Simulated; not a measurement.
## Rh(111) / 6.0 Å vacuum / Zn(0001): current against voltage

Do two unlike metals across vacuum rectify? Test case: Rh(111) / 6.0 Å vacuum / Zn(0001).

Method: plane-wave DFT, PBEsol, PAW files; density and current solved under bias between two reservoirs (Landauer), atoms on ideal sites; PAW set soft_1.

## (1) The structure

The cell holds 23 atoms: 12 Rh and 11 Zn. Cell: a = 2.689 Å, b = 2.689 Å, c = 68.440 Å, α = 90.0°, β = 90.0°, γ = 120.0°. It derives from Rh and Zn. Regions: left lead, 12 atoms (12 Rh); right lead, 11 atoms (11 Zn). Vacuum lies along c.

## (2) The bias sweep

The density is solved on a 8×8 mesh with one point along the slab's normal, since vacuum closes the cell; the transmission takes a finer 24×24 mesh, because tunnelling weighs small parts of the zone. The current is taken at 300 K, and the energy step of 0.036 eV resolves that Fermi function; the density is filled with the wider smearing of 0.1 eV, which the coarser mesh needs. The outer part of each lead acts as a reservoir. Both signs of the bias are run because the two electrodes differ.

input.yaml

```yaml
crystal:
  lattice:
    - [2.6891977995, 0.0, 0.0]
    - [-1.3445988998, 2.3289136102, 0.0]
    - [0.0, 0.0, 68.4396744027]
  atoms:
    - { symbol: Rh, position: [0.0, 0.0, 0.1022798554] }
    - { symbol: Rh, position: [0.3333333333, 0.6666666667, 0.1343624278] }
    - { symbol: Rh, position: [0.6666666667, 0.3333333333, 0.1664450002] }
    - { symbol: Rh, position: [0.0, 0.0, 0.1985275726] }
    - { symbol: Rh, position: [0.3333333333, 0.6666666667, 0.230610145] }
    - { symbol: Rh, position: [0.6666666667, 0.3333333333, 0.2626927174] }
    - { symbol: Rh, position: [0.0, 0.0, 0.2947752898] }
    - { symbol: Rh, position: [0.3333333333, 0.6666666667, 0.3268578621] }
    - { symbol: Rh, position: [0.6666666667, 0.3333333333, 0.3589404345] }
    - { symbol: Rh, position: [0.0, 0.0, 0.3910230069] }
    - { symbol: Rh, position: [0.3333333333, 0.6666666667, 0.4231055793] }
    - { symbol: Rh, position: [0.6666666667, 0.3333333333, 0.4551881517] }
    - { symbol: Zn, position: [0.6666666667, 0.3333333333, 0.5428565992] }
    - { symbol: Zn, position: [0.3333333333, 0.6666666667, 0.5783429537] }
    - { symbol: Zn, position: [0.6666666667, 0.3333333333, 0.6138293083] }
    - { symbol: Zn, position: [0.3333333333, 0.6666666667, 0.6493156628] }
    - { symbol: Zn, position: [0.6666666667, 0.3333333333, 0.6848020174] }
    - { symbol: Zn, position: [0.3333333333, 0.6666666667, 0.7202883719] }
    - { symbol: Zn, position: [0.6666666667, 0.3333333333, 0.7557747265] }
    - { symbol: Zn, position: [0.3333333333, 0.6666666667, 0.791261081] }
    - { symbol: Zn, position: [0.6666666667, 0.3333333333, 0.8267474355] }
    - { symbol: Zn, position: [0.3333333333, 0.6666666667, 0.8622337901] }
    - { symbol: Zn, position: [0.6666666667, 0.3333333333, 0.8977201446] }
kpoints:
  mp_grid: { grid: [8, 8, 1] }
hamiltonian:
  xc: pbesol
  pseudopotentials: { kind: paw, paw: { folder: soft_1 }, xc_functional: pbe }
scf:
  occupations: { method: fermi_dirac, width: 0.1 }
  max_iter: 80
output:
  current_voltage:
    leads: [[5, 6], [16, 18]]
    bias: [0.5, -0.5, 1.0, -1.0]
    kmesh: [24, 24]
    de: 0.036
    electrode_ends: [11, 12]
  write_potential: true
  write_density: true
  volumetric_format: npy
  elf: true
```

On the command line:

```sh
$ dft run input.yaml --threads 4 --pin off --max-ram 15360MiB --backend cpu --events-out ev --progress --plain --runs-dir out
```

Numbers of over 12 decimals in the logs are rounded to 6 here.

The program printed:

```text
Engine: dft, aarch64-unknown-linux-gnu
Pseudopotentials: kind: paw
Pseudopotential: Rh, paw, valence charge 17, recommended cutoff 420 eV (normal), soft_1/Rh.paw
Pseudopotential: Zn, paw, valence charge 12, recommended cutoff 420 eV (normal), soft_1/Zn.paw
Functional definition: PBEsol
  exchange = pbesol_x
  correlation = pbesol_c
Crystal: 23 atoms, lattice volume = 428.631 Å³
Basis set: ecut = 420 eV, 8515 PW (Γ)
Bands: 202, of which v1, the nominal top of the filled ones, is band 168 counted from 1 (167 counted from 0)
Symmetry: 6 space group operations
Space group: P3m1 (ITA 156), of the structure as read, at distance tolerance 7.5e-5 Å
k-points: 10 of 64 (time reversal used)
Non-local potential: Rh, projectors of the file, l = 0: 3, l = 1: 2, l = 2: 2, l = 3: 1
Non-local potential: Zn, projectors of the file, l = 0: 2, l = 1: 2, l = 2: 3, l = 3: 1
PAW form: soft (Blöchl's): semilocal exchange-correlation on the pseudo side does not see the compensation charge
PAW frozen core: Rh, regenerated for the run's functional, and the local potential with it (the file was generated under x = pbe(κ = 0.804, μ = 0.219515), c = pbe(β = 0.066725))
PAW frozen core: Zn, regenerated for the run's functional, and the local potential with it (the file was generated under x = pbe(κ = 0.804, μ = 0.219515), c = pbe(β = 0.066725))
PAW one-centre angular grid: Rh, 590 points (default); XC on 64 Gauss nodes
PAW one-centre angular grid: Zn, 590 points (default); XC on 64 Gauss nodes
Initial wavefunctions: pseudopotential atomic-orbital guess
Functional: x = pbesol(κ = 0.804, μ = 0.123457), c = pbesol(β = 0.046)
SCF iter   1: F=—  HF=-112164.017300 eV  |F-HF|=—  |Δ(HF+E_count)|=         —  Δρ=7.33e-2  dr2=2.26e3  ethr=3.10e-3  ⟨swp⟩=7.5  Hψ=9310  notcnv=0  defer=52
preconditioner: auto → LDOS  [metal: Δε(μ)=0.030 eV  Ē_g=7.821 eV  σ=0.100 eV  W_gap=0.07  n_scr=56 (ndim 8)  ℏωp=27.8 eV  f_vac=0.205  D(μ)=22.22/eV (n_scr^D=252)  β→1.0]
SCF iter   2: F=—  HF=-112166.738634 eV  |F-HF|=—  |Δ(HF+E_count)|=    2.72e0  Δρ=1.08e-1  dr2=1.82e2  ethr=3.10e-3  ⟨swp⟩=3.1  Hψ=5038  notcnv=0  defer=102
SCF iter   3: F=—  HF=-112153.252019 eV  |F-HF|=—  |Δ(HF+E_count)|=    1.35e1  Δρ=1.50e-2  dr2=1.69e1  ethr=3.10e-3  ⟨swp⟩=2.4  Hψ=4164  notcnv=0  defer=89
SCF iter   4: F=—  HF=-112152.977637 eV  |F-HF|=—  |Δ(HF+E_count)|=   2.74e-1  Δρ=9.93e-3  dr2=3.61e0  ethr=3.10e-3  ⟨swp⟩=2.0  Hψ=2532  notcnv=0  defer=84
SCF iter   5: F=—  HF=-112152.895944 eV  |F-HF|=—  |Δ(HF+E_count)|=   8.17e-2  Δρ=1.96e-3  dr2=1.09e0  ethr=1.07e-3  ⟨swp⟩=2.0  Hψ=2614  notcnv=0  defer=85
SCF iter   6: F=—  HF=-112152.894765 eV  |F-HF|=—  |Δ(HF+E_count)|=   1.18e-3  Δρ=8.73e-4  dr2=6.61e-2  ethr=3.25e-4  ⟨swp⟩=1.8  Hψ=2466  notcnv=0  defer=87
SCF iter   7: F=—  HF=-112152.893320 eV  |F-HF|=—  |Δ(HF+E_count)|=   1.45e-3  Δρ=1.92e-4  dr2=4.32e-2  ethr=1.97e-5  ⟨swp⟩=2.0  Hψ=2443  notcnv=0  defer=87
SCF iter   8: F=—  HF=-112152.893034 eV  |F-HF|=—  |Δ(HF+E_count)|=   2.87e-4  Δρ=9.55e-5  dr2=5.43e-3  ethr=1.28e-5  ⟨swp⟩=1.8  Hψ=2382  notcnv=0  defer=87
SCF iter   9: F=—  HF=-112152.892991 eV  |F-HF|=—  |Δ(HF+E_count)|=   4.28e-5  Δρ=7.25e-5  dr2=4.57e-4  ethr=1.62e-6  ⟨swp⟩=1.9  Hψ=2323  notcnv=0  defer=87
SCF iter  10: F=—  HF=-112152.892981 eV  |F-HF|=—  |Δ(HF+E_count)|=   9.54e-6  Δρ=1.49e-5  dr2=4.25e-6  ethr=1.36e-7  ⟨swp⟩=1.7  Hψ=2636  notcnv=0  defer=87
SCF iter  11: F=—  HF=-112152.893315 eV  |F-HF|=—  |Δ(HF+E_count)|=   3.34e-4  Δρ=1.50e-5  dr2=1.01e-6  ethr=1.27e-9  ⟨swp⟩=2.2  Hψ=3160  notcnv=0  defer=87
SCF iter  12: F=—  HF=-112152.893315 eV  |F-HF|=—  |Δ(HF+E_count)|=   1.60e-7  Δρ=4.13e-6  dr2=1.38e-7  ethr=3.00e-10  ⟨swp⟩=2.4  Hψ=3299  notcnv=0  defer=87
SCF iter  13: F=-112152.893315 eV  HF=-112152.893315 eV  |F-HF|=9.84e-8  |Δ(HF+E_count)|=   4.28e-9  Δρ=3.40e-6  dr2=9.28e-8  ethr=2.98e-11  ⟨swp⟩=14.3  Hψ=9259  notcnv=0
SCF 1 converged in 13 iterations: F = -112152.893315 eV  dr2 = 9.28e-8
[...]
bias +0 V, iteration  1: dr2 5.44e-2 eV, mean Fermi level 11.6698 eV
bias +0 V, iteration  2: dr2 1.86e-3 eV, mean Fermi level 11.6703 eV
bias +0 V, iteration  3: dr2 1.10e-3 eV, mean Fermi level 11.6703 eV
bias +0 V, iteration  4: dr2 7.65e-5 eV, mean Fermi level 11.6704 eV
bias +0 V, iteration  5: dr2 9.72e-6 eV, mean Fermi level 11.6705 eV
bias +0 V, iteration  6: dr2 1.30e-6 eV, mean Fermi level 11.6705 eV
bias +0 V, iteration  7: dr2 2.10e-7 eV, mean Fermi level 11.6705 eV
bias +0 V, iteration  8: dr2 3.18e-8 eV, mean Fermi level 11.6705 eV
bias +0.5 V, iteration  1: dr2 3.11e2 eV, mean Fermi level 11.5046 eV
bias +0.5 V, iteration  2: dr2 2.03e1 eV, mean Fermi level 11.6104 eV
bias +0.5 V, iteration  3: dr2 1.08e0 eV, mean Fermi level 11.6526 eV
bias +0.5 V, iteration  4: dr2 1.17e-1 eV, mean Fermi level 11.6631 eV
bias +0.5 V, iteration  5: dr2 2.56e-5 eV, mean Fermi level 11.6695 eV
bias +0.5 V, iteration  6: dr2 3.21e-5 eV, mean Fermi level 11.6701 eV
[...]
bias -1 V, iteration  4: dr2 4.85e-5 eV, mean Fermi level 11.6713 eV
bias -1 V, iteration  5: dr2 3.72e-6 eV, mean Fermi level 11.6713 eV
bias -1 V, iteration  6: dr2 5.20e-7 eV, mean Fermi level 11.6713 eV
bias -1 V, iteration  7: dr2 1.09e-7 eV, mean Fermi level 11.6714 eV
bias -1 V, iteration  8: dr2 4.35e-8 eV, mean Fermi level 11.6714 eV
transmission: 270 of 2623 steps passed
transmission: 528 of 2623 steps passed
[...]
transmission: 2623 of 2623 steps passed
WARN: The output density's exchange-correlation potential varies sharply where the density is thin. Do not read a vacuum level from v_tot or v_xc, or from such a field of the output density. On a cell that repeats whose density bears no net charge and no dipole along the vacuum's axis use v_es (v_loc + v_h of the components); under efield.dipole_correction with no amplitude use v_es + v_field, which holds any externa [...]
SCF converged after 13 iterations
Free energy (F): -112152.893315 eV
Harris-Foulkes:  -112152.893315 eV  (|F-HF|=9.84e-8)
Internal energy: -112152.151481 eV  (E = F + TS)
E sigma→0 (E₀):  -112152.522398 eV
Entropy (-TS):   -0.741834 eV (-32.254 meV/atom)
Fermi energy:    11.668361 eV
--- Per-component energies (eV) ---
  E_band       = -2541.346243
  E_kinetic    = 8058.670281
  E_local      = -781138.790479  (includes V_loc(G=0)·N_el)
  E_nonlocal   = 12603.651873
  E_hartree    = 384791.569789
  E_xc         = -3259.621240
  E_vxc        = -3592.469887  (∫ρ·V_xc dr)
  E_paw        = -62920.460806  (= ΣΔE_a)
  E_vpaw       = -8055.375158  (= ΣTr[D̂ρ^β])
  E_aug_tail   = -0.001842  (compensation charges beyond the density's cutoff)
  E_ewald      = 329700.745621
  E_core_change = 12.085320  (= ΣΔE_core)
  E_smearing   = -0.741834  (= −TS)
  E_closure    = -0.000000  (closes the sum)
  Σ components = -112152.893315   (vs F -112152.893315, Δ=0.00e0)
--- Band table (eV; the first three rows and the last of 10) ---
  k-point 0: bands = [... 164 lower, 10.5958, 10.6383, 10.6383, 10.6552, 10.6552, 10.7262, 10.7262, 10.8965, ... 30 higher]
  k-point 1: bands = [... 164 lower, 10.2574, 10.2915, 10.4269, 10.5083, 10.5506, 10.6543, 10.7072, 10.7711, ... 30 higher]
  k-point 2: bands = [... 164 lower, 10.4639, 10.5441, 10.6918, 10.7357, 10.8284, 10.9581, 11.0935, 11.0950, ... 30 higher]
  k-point 9: bands = [... 164 lower, 11.8176, 11.8275, 11.8713, 11.9343, 11.9963, 12.0074, 12.1025, 12.1417, ... 30 higher]
--- Current–voltage curve ---
  leads      : [5, 6] from 7.00 to 31.15 and [16, 18] from 37.15 to 61.44 Å, reservoirs outside 22.37 and 45.98
  electrodes : end at 31.15 and 37.15 Å
  density    : 227 bands, filled at a thermal energy of 1.000e-1 eV; current at 300 K
  bias (V)   current (A)   every other point   every other energy   edges, levels   drop (V)   electrons moved   misfit (meV)   iterations
        +0      0.0000e0            0.0000e0             0.0000e0        0.0000e0     +0.000            0.00e0           53.0   8
      +0.5     2.7810e-7           2.5814e-7            2.7971e-7      5.4314e-11     +0.498           5.63e-3           51.3   10
      -0.5    -2.1487e-7          -2.0071e-7           -2.1485e-7      6.9179e-10     -0.498          -5.59e-3           53.9   7
        +1     6.2942e-7           6.2389e-7            6.2675e-7      4.9726e-11     +0.995           1.12e-2           49.3   6
        -1    -3.9351e-7          -3.6472e-7           -3.9359e-7      9.6642e-10     -0.994          -1.07e-2           54.6   8
  At 0 V the conductance is 5.5045e-7 S, 8.7891e12 S/m².
```

Elapsed: 15 min, on 4 threads of Arm Neoverse V1, shared host; peak memory 2.8 GiB; 48 min of CPU time.

In the SCF lines HF is the Harris–Foulkes energy and dr2 the Hartree energy of the density residual, in eV; the loop may stop once dr2 is under the threshold and the program's other checks hold. Hψ counts applications of the Hamiltonian.

Numbers from this step:

| Item | Value |
| --- | --- |
| free energy | -112152.8933 eV |
| energy at zero smearing | -112152.5224 eV |
| Fermi energy | 11.67 eV |
| conductance at 0 V | 8.79e12 S/m² |
| conductance at 0 V per cell | 0.007104 G₀ |
| current at 0.5 V | 2.78e-7 A |
| voltage drop at 0.5 V | 0.4977 V |
| current at -0.5 V | -2.15e-7 A |
| voltage drop at -0.5 V | -0.4976 V |
| current at 1 V | 6.29e-7 A |
| voltage drop at 1 V | 0.9947 V |
| current at -1 V | -3.94e-7 A |
| voltage drop at -1 V | -0.9944 V |
| cell area | 6.263 Å² |
| I/V at the lowest positive bias, per cell | 0.007179 G₀ |

Cell area 6.263 Å². The current through one cell, I by bias:

```
bias (V)  current through one cell, I (μA)
  -1.000                            -0.394
  -0.500                            -0.215
   0.000                                 0
   0.500                             0.278
   1.000                             0.629
```

Curves for up to five of the biases; the window between the two Fermi levels is ±V/2. The transmission per spin, zone mean by energy, zero at the mean Fermi level; read off at these points:

```
energy (eV)      0 V    0.5 V   -0.5 V      1 V     -1 V
     -0.792        -        -        -  0.00548  0.00347
     -0.684        -        -        -  0.00437  0.00348
     -0.576        -        -        -  0.00697  0.00459
     -0.468        -  0.00497  0.00446  0.00772  0.00460
     -0.324        -  0.00688  0.00648  0.00592  0.00425
     -0.252  0.00539  0.00807  0.00610  0.00646  0.00441
     -0.216  0.00520  0.00759  0.00556  0.00642  0.00452
     -0.108  0.00643  0.00620  0.00522   0.0103  0.00459
     -0.072  0.00870  0.00610  0.00518  0.00826  0.00464
      0.000  0.00687  0.00644  0.00531  0.00945  0.00478
      0.108  0.00635  0.00638  0.00572  0.00747  0.00494
      0.216  0.00639  0.00852  0.00584  0.00751  0.00526
      0.324        -  0.00767  0.00612  0.00730  0.00592
      0.468        -  0.00794  0.00670  0.00977  0.00692
      0.576        -        -        -  0.00929  0.00781
      0.684        -        -        -  0.00943  0.00886
      0.792        -        -        -   0.0100   0.0104
```

Table of open channels of the leads at 0 V, zone mean by energy, zero at the Fermi level:

```
energy (eV)  channels left  channels right
     -0.288           1.70           0.710
     -0.252           1.62           0.720
     -0.216           1.71           0.720
     -0.180           1.75           0.710
     -0.144           1.73           0.710
     -0.108           1.73           0.710
     -0.072           1.71           0.710
     -0.036           1.74           0.731
      0.000           1.76           0.727
      0.036           1.79           0.707
      0.072           1.75           0.707
      0.108           1.88           0.707
      0.144           1.89           0.707
      0.180           1.90           0.694
      0.216           1.89           0.720
      0.252           1.89           0.731
      0.288           1.93           0.752
```

Hartree potential energy less that at 0 V, planar mean against z:

```
z (Å)  0.5 V (eV)  -0.5 V (eV)  1 V (eV)  -1 V (eV)
  0.0    -0.00645     -0.00407   -0.0117    -0.0077
  2.5       0.113       -0.120     0.227     -0.238
  5.0       0.227       -0.228     0.455     -0.456
  7.5       0.249       -0.248     0.498     -0.499
 10.0       0.250       -0.249     0.499     -0.499
 12.5       0.249       -0.248     0.499     -0.499
 15.0       0.249       -0.249     0.498     -0.499
 17.5       0.249       -0.248     0.499     -0.499
 20.0       0.249       -0.247     0.497     -0.497
 22.5       0.249       -0.248     0.498     -0.498
 25.0       0.249       -0.248     0.497     -0.497
 27.5       0.249       -0.247     0.497     -0.493
 30.0       0.248       -0.247     0.496     -0.488
 32.5       0.236       -0.232     0.472     -0.440
 35.0      -0.111        0.119    -0.216      0.251
 37.5      -0.245        0.246    -0.489      0.491
 40.0      -0.249        0.250    -0.498      0.498
 42.5      -0.250        0.251    -0.500      0.500
 45.0      -0.250        0.251    -0.499      0.499
 47.5      -0.247        0.249    -0.494      0.497
 50.0      -0.247        0.250    -0.494      0.498
 52.5      -0.250        0.250    -0.500      0.499
 55.0      -0.251        0.251    -0.503      0.500
 57.5      -0.250        0.251    -0.499      0.500
 60.0      -0.248        0.252    -0.496      0.502
 62.5      -0.249        0.247    -0.499      0.493
 65.0      -0.169        0.155    -0.339      0.309
 67.5     -0.0512       0.0395    -0.101     0.0789
```

Valence density in the ca plane at fractional y = 0.333, with atoms of Rh and Zn within 0.2 Å of it. It is the smooth field of the valence electrons, not physical close to the nuclei.

Ten steps, logarithmic in the rise over the least value, from '0' (0 e/Å³) to '9' (30 e/Å³), each cell a mean:
```
12211112211245542000000000001343110111100124
11111111111257763100000000002687310011101148
11110011111367863100000000002798310011101259
11111111111257762000000000002576210011100147
12211112221134431000000000001232100111110123
23321123321112211000000000000111100122110011
34431124431111110000000000000111000122210011
23321123321122221000000000000111100112110011
```
Columns run along c (16.0 Å, from fractional 0.38 to 0.62 of the cell), rows up along a (2.7 Å). Atoms in or near the plane, at fractional coordinates: Rh at (0.46, 0.67), Zn at (0.54, 0.67), Zn at (0.61, 0.67).

Electrostatic potential energy in the ca plane at fractional y = 0.333, with atoms of Rh and Zn within 0.2 Å of it. With pseudopotentials it is smooth inside the atoms' cores, unlike the true potential.

Ten even steps from '0' (-56 eV) to '9' (17 eV), each cell a mean:
```
88889998889852248999999999998534799998999864
99999999999720016999999999996201589999999730
99999999999710016999999999995100489999999720
99999999999730027999999999996201589999999841
87789987789864468999999999998655899988899975
75579975579988889999999999999888999876799998
75578875578999999999999999999999999866799999
76679986679987789999999999999888999877899998
```
Columns run along c (16.0 Å, from fractional 0.38 to 0.62 of the cell; values clipped at the 3rd and 97th percentile), rows up along a (2.7 Å). Atoms in or near the plane, at fractional coordinates: Rh at (0.46, 0.67), Zn at (0.54, 0.67), Zn at (0.61, 0.67).

ELF in the ca plane at fractional y = 0.333, with atoms of Rh and Zn within 0.2 Å of it. It is the smooth field of the valence electrons, not physical close to the nuclei.

Values, 5 rows by 16 columns, each cell a mean:
```
0.24 0.22 0.22 0.24 0.42 0.53 0.15 0.03 0.01 0.17 0.15 0.10 0.25 0.28 0.27 0.12
0.27 0.20 0.22 0.26 0.52 0.66 0.15 0.03 0.01 0.16 0.10 0.04 0.26 0.42 0.30 0.07
0.24 0.22 0.23 0.24 0.42 0.52 0.15 0.04 0.01 0.17 0.15 0.11 0.25 0.27 0.27 0.13
0.35 0.26 0.31 0.30 0.24 0.27 0.18 0.04 0.01 0.18 0.29 0.25 0.22 0.18 0.22 0.25
0.36 0.27 0.31 0.29 0.24 0.27 0.18 0.04 0.01 0.18 0.29 0.24 0.22 0.18 0.22 0.25
```
Columns run along c (16.0 Å, from fractional 0.38 to 0.62 of the cell), rows up along a (2.7 Å). Atoms in or near the plane, at fractional coordinates: Rh at (0.46, 0.67), Zn at (0.54, 0.67), Zn at (0.61, 0.67).

The biased cycles converged, and the potential of a lead differs from one period to the next by at most 55 meV, more than the few hundredths of an eV wanted.

By hand: at 1 V the transmission averages 0.00809 per spin between −V/2 and V/2, so I ≈ G0 T V = 7.748×10⁻⁵ S × 0.00809 × 1 V = 6.3e-7 A, against 6.3e-7 A from the program's sum.

## (3) Differences of the sweep

This step: plane-wave DFT, PBEsol, PAW files; density and current solved under bias between two reservoirs (Landauer), differences of the sweep; PAW set soft_1.

dI/dV by differences against bias:

```
bias (V)  dI/dV by differences (G0 a cell)
  -0.750                           0.00461
  -0.250                           0.00555
   0.250                           0.00718
   0.750                           0.00907
```

Rectification, by row:

```
|V| (V)  I(+V) / |I(-V)|
    0.5            1.294
      1            1.599
```

## (4) Summary of results

* conductance at 0 V: 8.8e12 S/m²
* current density at -1 V: -6.28e12 A/m²
* current density at -0.5 V: -3.43e12 A/m²
* current density at 0.5 V: 4.44e12 A/m²
* current density at 1 V: 1.00e13 A/m²
* voltage drop at 1 V: 0.995 V

The junction passes 1.0e13 A/m² at 1 V and has a conductance of 8.8e12 S/m² at 0 V. With 0.0071 G0 per surface cell the junction is in the tunnelling regime. 99.5 % of the bias falls between the cuts in the two leads at 1 V, the rest at the reservoirs. From 0.5 to 1 V in size, I/V changes by a factor of 1.1 on the positive branch (near linear) and 0.92 on the negative one (near linear). At ±1 V the current is 1.6 times larger when the lower lead has the higher Fermi level, and the half mesh gives the same sense (1.7). The leads' potential fails to repeat by up to 55 meV, more than the few hundredths of an eV wanted. On every other k-point the current differs by up to 7.3 % (at -1 V), a sign, though no proof, that the mesh serves. Zn(0001) is stretched by 0.92 % in plane to fit Rh(111), at its own atomic volume. 1 further run is left out: refused by the program, or repeats without effect or without named leads.

[Logs are printed without paths, hosts, clocks, repeated set-up lines and the standing remarks that a program may print on its own settings, such as how far it seeks lower states.]

[Hosts, paths, dates, database ids (printed as entryN), source tags and the programs' standing remarks are cut or masked in the printed files.]
